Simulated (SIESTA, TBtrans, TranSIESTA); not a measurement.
**Transport through 3 Al atoms in a Si chain**

Aim: the current through 3 Al atoms in a Si chain as the bias grows, with the potential solved under bias. The current runs along the third cell vector; the first and last atoms are layers of the leads.

Main program and level: SIESTA 5.4.2, TranSIESTA 5.4.2 and TBtrans 5.4.2; PBE, numerical atomic orbitals (DZP), PseudoDojo norm-conserving files converted to PSML; Green functions with half-infinite leads, in the first sound run; inputs show where later runs differ.

**1. Starting point**

The cell holds 15 atoms: 12 Si and 3 Al. Its edges and angles: a = 9.000 Å, b = 9.000 Å, c = 33.548 Å, α = 90.0°, β = 90.0°, γ = 90.0°. Regions: left electrode layer, 4 atoms (4 Si); scattering region, 7 atoms (4 Si and 3 Al); right electrode layer, 4 atoms (4 Si). Vacuum lies along a and b. The structure's axis is c.

As a file:

```xyz
15
Lattice="9.0000 0.0000 0.0000 0.0000 9.0000 0.0000 0.0000 0.0000 33.5478" Properties=species:S:1:pos:R:3
Si    4.5000    4.5000    1.1000
Si    4.5000    4.5000    3.3000
Si    4.5000    4.5000    5.5000
Si    4.5000    4.5000    7.7000
Si    4.5000    4.5000    9.9000
Si    4.5000    4.5000   12.1000
Al    4.5000    4.5000   14.3739
Al    4.5000    4.5000   16.7739
Al    4.5000    4.5000   19.1739
Si    4.5000    4.5000   21.4478
Si    4.5000    4.5000   23.6478
Si    4.5000    4.5000   25.8478
Si    4.5000    4.5000   28.0478
Si    4.5000    4.5000   30.2478
Si    4.5000    4.5000   32.4478
```

**2. The electrode**

The half-infinite leads enter through self-energies, which come from the Hamiltonian of one bulk principal layer. This run also gives the lead's Fermi level, to which the junction is matched.

Contents of ELEC.fdf:

```
SystemLabel ELEC
NumberOfAtoms 4
NumberOfSpecies 2
%block ChemicalSpeciesLabel
  1 14 Si
  2 13 Al
%endblock ChemicalSpeciesLabel
LatticeConstant 1.0 Ang
%block LatticeVectors
  9.000000 0.000000 0.000000
  0.000000 9.000000 0.000000
  0.000000 0.000000 8.800000
%endblock LatticeVectors
AtomicCoordinatesFormat Ang
%block AtomicCoordinatesAndAtomicSpecies
  4.500000 4.500000 1.100000 1
  4.500000 4.500000 3.300000 1
  4.500000 4.500000 5.500000 1
  4.500000 4.500000 7.700000 1
%endblock AtomicCoordinatesAndAtomicSpecies
XC.Functional GGA
XC.Authors PBE
PAO.BasisSize DZP
PAO.EnergyShift 0.01 Ry
PAO.SplitNorm 0.15
Mesh.Cutoff 250 Ry
ElectronicTemperature 300 K
Spin non-polarized
MaxSCFIterations 200
SCF.MustConverge true
SCF.DM.Tolerance 0.0001
SCF.H.Tolerance 0.001 eV
SCF.Mixer.Method Pulay
SCF.Mixer.Weight 0.1
SCF.Mixer.History 10
WriteMullikenPop 1
%block kgrid.MonkhorstPack
  1 0 0 0.0
  0 1 0 0.0
  0 0 36 0.0
%endblock kgrid.MonkhorstPack
Diag.ParallelOverK true
TS.HS.Save true
```

On the command line:

```
$ OMP_NUM_THREADS=1 mpirun -n 2 siesta ELEC.fdf > main.lead.out
```

The log of the run:

```text
[set-up: chosen lines alone; mixer, timer, moment and ruler lines and repeats of a warning are left out throughout]
                           *  WELCOME TO SIESTA  *
reinit: Reading from file ELEC.fdf
reinit: System Label: ELEC
%block PAO.Basis                 # Define Basis set
# WARNING: This information might be incomplete!
Si                    2                    # Species label, number of l-shells
 n=3   0   2                         # n, l, Nzeta
   5.392      3.847
   1.000      1.000
 n=3   1   2 P   1                   # n, l, Nzeta, Polarization, NzetaPol
   6.844      4.952
   1.000      1.000
Al                    2                    # Species label, number of l-shells
 n=3   0   2                         # n, l, Nzeta
   6.130      4.449
   1.000      1.000
 n=3   1   2 P   1                   # n, l, Nzeta, Polarization, NzetaPol
   7.969      5.883
   1.000      1.000
%endblock PAO.Basis
siesta: System type = chain
initatomlists: Number of atoms, orbitals, and projectors:      4    52    72
redata: Spin configuration                          = none
redata: Mesh Cutoff                                 =   250.0000 Ry
redata: Max. number of SCF Iter                     =      200
Total number of electrons:    16.000000
siesta: k-grid: Number of k-points = 19
Attempting to read DM from file... Failed...
InitMesh: MESH = 90 x 90 x 90 = 729000
InitMesh: Mesh cutoff (required, used) =   250.000   276.377 Ry
[...]
iscf     Eharris(eV)        E_KS(eV)     FreeEng(eV)     dDmax    Ef(eV) dHmax(eV)
   scf:    1     -451.739896     -450.921682     -450.929296  1.255320 -4.636666  0.117447
   scf:    2     -450.924389     -450.923040     -450.930643  0.001372 -4.645235  0.105364
   scf:    3     -450.932824     -450.928207     -450.935683  0.011509 -4.715511  0.013161
   scf:    4     -450.928318     -450.928268     -450.935715  0.001018 -4.717618  0.004528
   scf:    5     -450.928287     -450.928278     -450.935709  0.000513 -4.719944  0.011409
   scf:    6     -450.928258     -450.928269     -450.935715  0.000455 -4.714534  0.000029
   scf:    7     -450.928270     -450.928269     -450.935715  0.000008 -4.714585  0.000147
SCF Convergence by DM+H criterion
max |DM_out - DM_in|         :     0.0000075403
max |H_out - H_in|      (eV) :     0.0001472799
SCF cycle converged after 7 iterations
[...]
siesta: E_KS(eV) =             -450.9283
[...]
Max    0.000032    constrained
[...]
siesta: Final energy (eV):
siesta:  Band Struct. =    -139.297262
siesta:       Kinetic =     156.474668
siesta:       Hartree =     328.029627
siesta:         Edftu =       0.000000
siesta:       Eso     =       0.000000
siesta:    Ext. field =       0.000000
siesta:         Exch. =    -141.552421
siesta:         Corr. =     -17.856133
siesta:     Bulk bias =       0.000000
siesta:   Exch.-corr. =    -159.408554
siesta:  Ion-electron =    -787.996999
siesta:       Ion-ion =      11.972988
siesta:       Ekinion =       0.000000
siesta: D3 dispersion =       0.000000
siesta:         Total =    -450.928269
siesta:         Fermi =      -4.714585
[...]
WARNING: BASIS_ENTHALPY and BASIS_HARRIS_ENTHALPY files are deprecated. They will be removed in future releases.
[...]
Mulliken Atomic Populations:
Atom #   charge [q] valence [e]  Species
     1     0.000000    4.000000  Si
     2    -0.000000    4.000000  Si
     3     0.000000    4.000000  Si
     4    -0.000000    4.000000  Si
--------------------
 Total    -0.000000
[...]
Job completed
Job completed
```

Elapsed: 6.7 s, on 2 MPI ranks of Intel Xeon Platinum 8559C (Emerald Rapids), shared host; peak memory 0.45 GiB.

Numbers from this step:

```
free energy                                    : -450.9357 eV
Fermi energy                                   : -4.715 eV
orbitals                                       : 52
largest coupling past the next principal layer : 0 eV
```

SIESTA lists orbital radii in bohr. The longest on the lead's atoms, 6.84 bohr, is 3.62 Å, so two such orbitals overlap up to 7.24 Å; the nearest atoms of layers two apart are 11.00 Å apart. The projectors of the pseudopotentials let the Hamiltonian reach a little farther than the overlap.

A principal layer may touch only the next one. The stored Hamiltonian has no element past the next layer.

**3. Self-consistent junction, 0 V**

This step: PBE, numerical atomic orbitals (DZP), PseudoDojo norm-conserving files converted to PSML; open system by non-equilibrium Green functions (TranSIESTA 5.4.2).

The scattering region is made self-consistent with the leads attached; the density comes from a contour in the complex plane, and the charge is free to flow in or out.

Contents of DEV.fdf:

```
SystemLabel DEV
NumberOfAtoms 15
NumberOfSpecies 2
%block ChemicalSpeciesLabel
  1 14 Si
  2 13 Al
%endblock ChemicalSpeciesLabel
LatticeConstant 1.0 Ang
%block LatticeVectors
  9.000000 0.000000 0.000000
  0.000000 9.000000 0.000000
  0.000000 0.000000 33.547800
%endblock LatticeVectors
AtomicCoordinatesFormat Ang
%block AtomicCoordinatesAndAtomicSpecies
  4.500000 4.500000 1.100000 1
  4.500000 4.500000 3.300000 1
  4.500000 4.500000 5.500000 1
  4.500000 4.500000 7.700000 1
  4.500000 4.500000 9.900000 1
  4.500000 4.500000 12.100000 1
  4.500000 4.500000 14.373900 2
  4.500000 4.500000 16.773900 2
  4.500000 4.500000 19.173900 2
  4.500000 4.500000 21.447800 1
  4.500000 4.500000 23.647800 1
  4.500000 4.500000 25.847800 1
  4.500000 4.500000 28.047800 1
  4.500000 4.500000 30.247800 1
  4.500000 4.500000 32.447800 1
%endblock AtomicCoordinatesAndAtomicSpecies
XC.Functional GGA
XC.Authors PBE
PAO.BasisSize DZP
PAO.EnergyShift 0.01 Ry
PAO.SplitNorm 0.15
Mesh.Cutoff 250 Ry
ElectronicTemperature 300 K
Spin non-polarized
MaxSCFIterations 200
SCF.MustConverge true
SCF.DM.Tolerance 0.002
SCF.H.Tolerance 0.03 eV
TS.SCF.DM.Tolerance 0.0001
TS.SCF.H.Tolerance 2.205e-04 Ry
SCF.Mixer.Method Pulay
SCF.Mixer.Weight 0.1
SCF.Mixer.History 10
WriteMullikenPop 1
%block kgrid.MonkhorstPack
  1 0 0 0.0
  0 1 0 0.0
  0 0 5 0.0
%endblock kgrid.MonkhorstPack
%block TS.Elecs
  Left
  Right
%endblock TS.Elecs
%block TS.Elec.Left
  HS ELEC.TSHS
  chemical-potential Left
  semi-inf-direction -A3
  electrode-position 1
  bulk true
  Eta 0.0001 eV
  Out-of-core true
  tbt.Out-of-core false
%endblock TS.Elec.Left
%block TS.Elec.Right
  HS ELEC.TSHS
  chemical-potential Right
  semi-inf-direction +A3
  electrode-position end -1
  bulk true
  Eta 0.0001 eV
  Out-of-core true
  tbt.Out-of-core false
%endblock TS.Elec.Right
%block TS.ChemPots
  Left
  Right
%endblock TS.ChemPots
%block TS.ChemPot.Left
  mu V/2
  contour.eq
    begin
      C-Left
      T-Left
    end
%endblock TS.ChemPot.Left
%block TS.Contour.C-Left
  part circle
  from -30.0 eV + V/2 to -10 kT + V/2
  points 25
  method g-legendre
%endblock TS.Contour.C-Left
%block TS.Contour.T-Left
  part tail
  from prev to inf
  points 10
  method g-fermi
%endblock TS.Contour.T-Left
%block TS.ChemPot.Right
  mu -V/2
  contour.eq
    begin
      C-Right
      T-Right
    end
%endblock TS.ChemPot.Right
%block TS.Contour.C-Right
  part circle
  from -30.0 eV - V/2 to -10 kT - V/2
  points 25
  method g-legendre
%endblock TS.Contour.C-Right
%block TS.Contour.T-Right
  part tail
  from prev to inf
  points 10
  method g-fermi
%endblock TS.Contour.T-Right
TS.Elecs.Neglect.Principal true
TS.Contours.Eq.Pole 2.5 eV
%block TS.Contours.nEq
  neq
%endblock TS.Contours.nEq
%block TS.Contour.nEq.neq
  part line
  from -|V|/2 - 5 kT to |V|/2 + 5 kT
  delta 0.02 eV
  method mid-rule
%endblock TS.Contour.nEq.neq
SaveElectrostaticPotential true
DM.UseSaveDM true
SolutionMethod transiesta
TS.Voltage 0 eV
TS.SCF.dQ.Converge false
TS.Contours.nEq.Eta 0.005 eV
```

On the command line:

```
$ OMP_NUM_THREADS=1 mpirun -n 2 siesta DEV.fdf > main.scf0.out
```

The log of the run:

```text
[set-up: chosen lines alone; mixer, timer, moment and ruler lines and repeats of a warning are left out throughout]
                           *  WELCOME TO SIESTA  *
reinit: Reading from file DEV.fdf
reinit: System Label: DEV
# WARNING: This information might be incomplete!
siesta: System type = chain
initatomlists: Number of atoms, orbitals, and projectors:     15   195   270
redata: Spin configuration                          = none
redata: Mesh Cutoff                                 =   250.0000 Ry
redata: Max. number of SCF Iter                     =      200
Total number of electrons:    57.000000
siesta: k-grid: Number of k-points = 3
ts: Voltage                                         =    0.0000 Volts
ts: Electronic temperature                          =  300.000000 K
ts: Solution method                                 =    BTD
ts:           >> Electrodes <<
ts: >> Left
ts:   Semi-infinite direction for electrode         = negative wrt. E3
ts:   Chemical shift                                =    0.000000 eV
ts:   Electronic temperature                        =  300.000000 K
ts:   Bulk H, S in electrode region                 =    T
ts: >> Right
ts:   Semi-infinite direction for electrode         = positive wrt. E3
ts:   Chemical shift                                =    0.000000 eV
ts:   Electronic temperature                        =  300.000000 K
ts:   Bulk H, S in electrode region                 =    T
ts:            >> Residual contour <<
ts:    Number of poles                              =   16
ts:          >> Equilibrium contour <<
 Left principal cell is perfect!
 Right principal cell is perfect!
Attempting to read DM, EDM from TSDE file... Failed...
Attempting to read DM from file... Failed...
transiesta: Initialization run using siesta
InitMesh: MESH = 90 x 90 x 320 = 2592000
InitMesh: Mesh cutoff (required, used) =   250.000   251.463 Ry
[...]
iscf     Eharris(eV)        E_KS(eV)     FreeEng(eV)     dDmax    Ef(eV) dHmax(eV)
   scf:    1    -1484.551921    -1517.981338    -1517.995753  1.542665 -4.405811 24.909061
   scf:    2    -1186.407069    -1442.064311    -1442.097262  0.362737 -5.233633 56.714149
   scf:    3    -1545.830492    -1535.177295    -1535.209775  0.196162 -4.629755  2.808854
   scf:    4    -1535.338084    -1535.589078    -1535.623724  0.031302 -4.628380  1.446850
   scf:    5    -1535.438472    -1535.621237    -1535.655804  0.026011 -4.672002  1.296928
   scf:    6    -1535.655184    -1535.670462    -1535.705446  0.013263 -4.666379  0.341834
   scf:    7    -1535.672307    -1535.675688    -1535.711038  0.005337 -4.694855  0.282889
   scf:    8    -1535.684601    -1535.683739    -1535.720044  0.007473 -4.747471  0.187054
   scf:    9    -1535.684032    -1535.684106    -1535.720643  0.001607 -4.753385  0.107502
   scf:   10    -1535.684662    -1535.684535    -1535.721105  0.000880 -4.755412  0.014240
SCF Convergence by DM+H criterion
max |DM_out - DM_in|         :     0.0008801290
max |H_out - H_in|      (eV) :     0.0142398372
SCF cycle converged after 10 iterations
[...]
*  WELCOME TO TRANSIESTA  *
[...]
transiesta: Charge distribution, target =     57.00000
Total charge                  [Q]  :     57.00000
Device                        [D]  :     23.60678
Left                          [E1] :    14.65164
Left                 / device [C1] :     1.36789
Right                         [E2] :    14.65163
Right                / device [C2] :     1.36789
Other                         [O]  :      1.35418
Excess charge                [dQ]  : -1.06581E-13
ts-q:         D        E1        C1        E2        C2         dQ
ts-q:    23.819    14.652     1.375    14.652     1.376  0.227E+00
[...]
iscf     Eharris(eV)        E_KS(eV)     FreeEng(eV)     dDmax    Ef(eV) dHmax(eV)
ts-scf:    1    -1973.214412    -1971.417235    -1971.417235  0.044586 -4.755412  0.918859
ts-q:    23.157    14.652     1.314    14.652     1.314 -0.557E+00
ts-scf:    2    -1958.985896    -1966.072189    -1966.072189  0.067362 -4.755412  3.354209
ts-q:    23.696    14.652     1.345    14.652     1.345  0.431E-01
ts-scf:    3    -1973.144823    -1969.810579    -1969.810579  0.031863 -4.755412  0.631479
ts-q:    23.642    14.652     1.348    14.652     1.349 -0.318E-02
ts-scf:    4    -1969.591057    -1969.713012    -1969.713012  0.005515 -4.755412  0.053938
ts-q:    23.649    14.652     1.348    14.652     1.348  0.233E-02
ts-scf:    5    -1969.713178    -1969.712570    -1969.712570  0.001124 -4.755412  0.017809
ts-q:    23.649    14.652     1.348    14.652     1.348  0.281E-02
ts-scf:    6    -1969.716192    -1969.714333    -1969.714333  0.000497 -4.755412  0.016723
ts-q:    23.648    14.652     1.349    14.652     1.349  0.422E-02
ts-scf:    7    -1969.722987    -1969.718515    -1969.718515  0.001300 -4.755412  0.010705
ts-q:    23.645    14.652     1.350    14.652     1.350  0.218E-02
ts-scf:    8    -1969.681258    -1969.700122    -1969.700122  0.001036 -4.755412  0.006834
ts-q:    23.647    14.652     1.350    14.652     1.351  0.570E-02
ts-scf:    9    -1969.768229    -1969.733799    -1969.733799  0.000836 -4.755412  0.008623
ts-q:    23.645    14.652     1.350    14.652     1.350  0.229E-02
ts-scf:   10    -1969.667479    -1969.701026    -1969.701026  0.000783 -4.755412  0.006632
ts-q:    23.645    14.652     1.350    14.652     1.350  0.280E-02
ts-scf:   11    -1969.710330    -1969.705622    -1969.705622  0.000103 -4.755412  0.004375
ts-q:    23.646    14.652     1.350    14.652     1.350  0.380E-02
ts-scf:   12    -1969.724506    -1969.714954    -1969.714954  0.000213 -4.755412  0.000114
ts-q:    23.646    14.652     1.350    14.652     1.350  0.382E-02
ts-scf:   13    -1969.715256    -1969.715103    -1969.715103  0.000004 -4.755412  0.000038
SCF Convergence by DM+H criterion
max |DM_out - DM_in|         :     0.0000044042
max |H_out - H_in|      (eV) :     0.0000384118
     Q(TS) - Q(dev)          :     0.0038183504
SCF cycle converged after 13 iterations
[...]
siesta: E_KS(eV) =            -1535.8692
[...]
Max    0.654984    constrained
[...]
Max    0.654984    constrained
[...]
transiesta: Charge distribution, target =     57.00000
Total charge                  [Q]  :     57.00382
Device                        [D]  :     23.64611
Left                          [E1] :    14.65164
Left                 / device [C1] :     1.35013
Right                         [E2] :    14.65163
Right                / device [C2] :     1.35014
Other                         [O]  :      1.35418
Excess charge                [dQ]  :  3.81835E-03
[...]
siesta: Final energy (eV):
siesta:  Band Struct. =    -491.654287
siesta:       Kinetic =     528.572942
siesta:       Hartree =    1110.029501
siesta:         Edftu =       0.000000
siesta:       Eso     =       0.000000
siesta:    Ext. field =       0.000000
siesta:         Exch. =    -495.133971
siesta:         Corr. =     -63.051246
siesta:     Bulk bias =       0.000000
siesta:   Exch.-corr. =    -558.185217
siesta:  Ion-electron =   -2671.822337
siesta:       Ion-ion =      55.535895
siesta:       Ekinion =       0.000000
siesta: D3 dispersion =       0.000000
siesta:         Total =   -1535.869215
ts:         E-dN  =       0.000000
ts:     Band Stru =    -227.134407
ts:       Kinetic =     224.448578
ts:      Ion-elec =   -2801.543861
ts:         Total =   -1969.715103
siesta:         Fermi =      -4.755412
siesta: Atomic forces (eV/Ang):
siesta:      1    0.000000   -0.000000    0.173026
siesta:      2   -0.000000    0.000000   -0.075126
siesta:      3   -0.000000    0.000000    0.279928
siesta:      4   -0.000000    0.000000    0.086508
siesta:      5   -0.000000   -0.000000    0.563059
siesta:      6    0.000000    0.000000   -0.654984
siesta:      7    0.000000    0.000000   -0.347483
siesta:      8    0.000000    0.000000   -0.000001
siesta:      9   -0.000000    0.000000    0.347482
siesta:     10    0.000000    0.000000    0.654980
siesta:     11   -0.000000    0.000000   -0.563043
siesta:     12    0.000000   -0.000000   -0.086468
siesta:     13    0.000000    0.000000   -0.279912
siesta:     14    0.000000    0.000000    0.075105
siesta:     15   -0.000000    0.000000   -0.173071
siesta: ----------------------------------------
siesta:    Tot    0.000000    0.000000   -0.000000
[...]
WARNING: BASIS_ENTHALPY and BASIS_HARRIS_ENTHALPY files are deprecated. They will be removed in future releases.
[...]
Mulliken Atomic Populations:
Atom #   charge [q] valence [e]  Species
     1    -0.000955    4.000955  Si
     2    -0.003030    4.003030  Si
     3     0.001248    3.998752  Si
     4    -0.001057    4.001057  Si
     5     0.018262    3.981738  Si
     6     0.227042    3.772958  Si
     7    -0.228197    3.228197  Al
     8    -0.030447    3.030447  Al
     9    -0.228197    3.228197  Al
    10     0.227042    3.772958  Si
    11     0.018257    3.981743  Si
    12    -0.001056    4.001056  Si
    13     0.001252    3.998748  Si
    14    -0.003026    4.003026  Si
    15    -0.000955    4.000955  Si
--------------------
 Total    -0.003818
[...]
dhscf: Vacuum level (max, mean) =   -0.035205   -0.185585 eV
[...]
Job completed
Job completed
```

Wall time 51 s (2 MPI ranks); peak memory 0.77 GiB.

Numbers from this step:

```yaml
orbitals: 195
excess_charge_of_the_open_region: 0.00382 e
```

The open region is not held to a fixed charge; it ends 0.0038 electron over neutrality, which is small.

(Continued in part 2 of 4.)

[Logs are printed without paths, hosts, clocks, repeated set-up lines and the standing remarks that a program may print on its own settings, such as how far it seeks lower states.]

[Hosts, paths, dates, database ids (printed as entryN), source tags and the programs' standing remarks are cut or masked in the printed files.]

[The hand estimate by Mott's formula is printed only where it lies within 25 % of the full integral.]
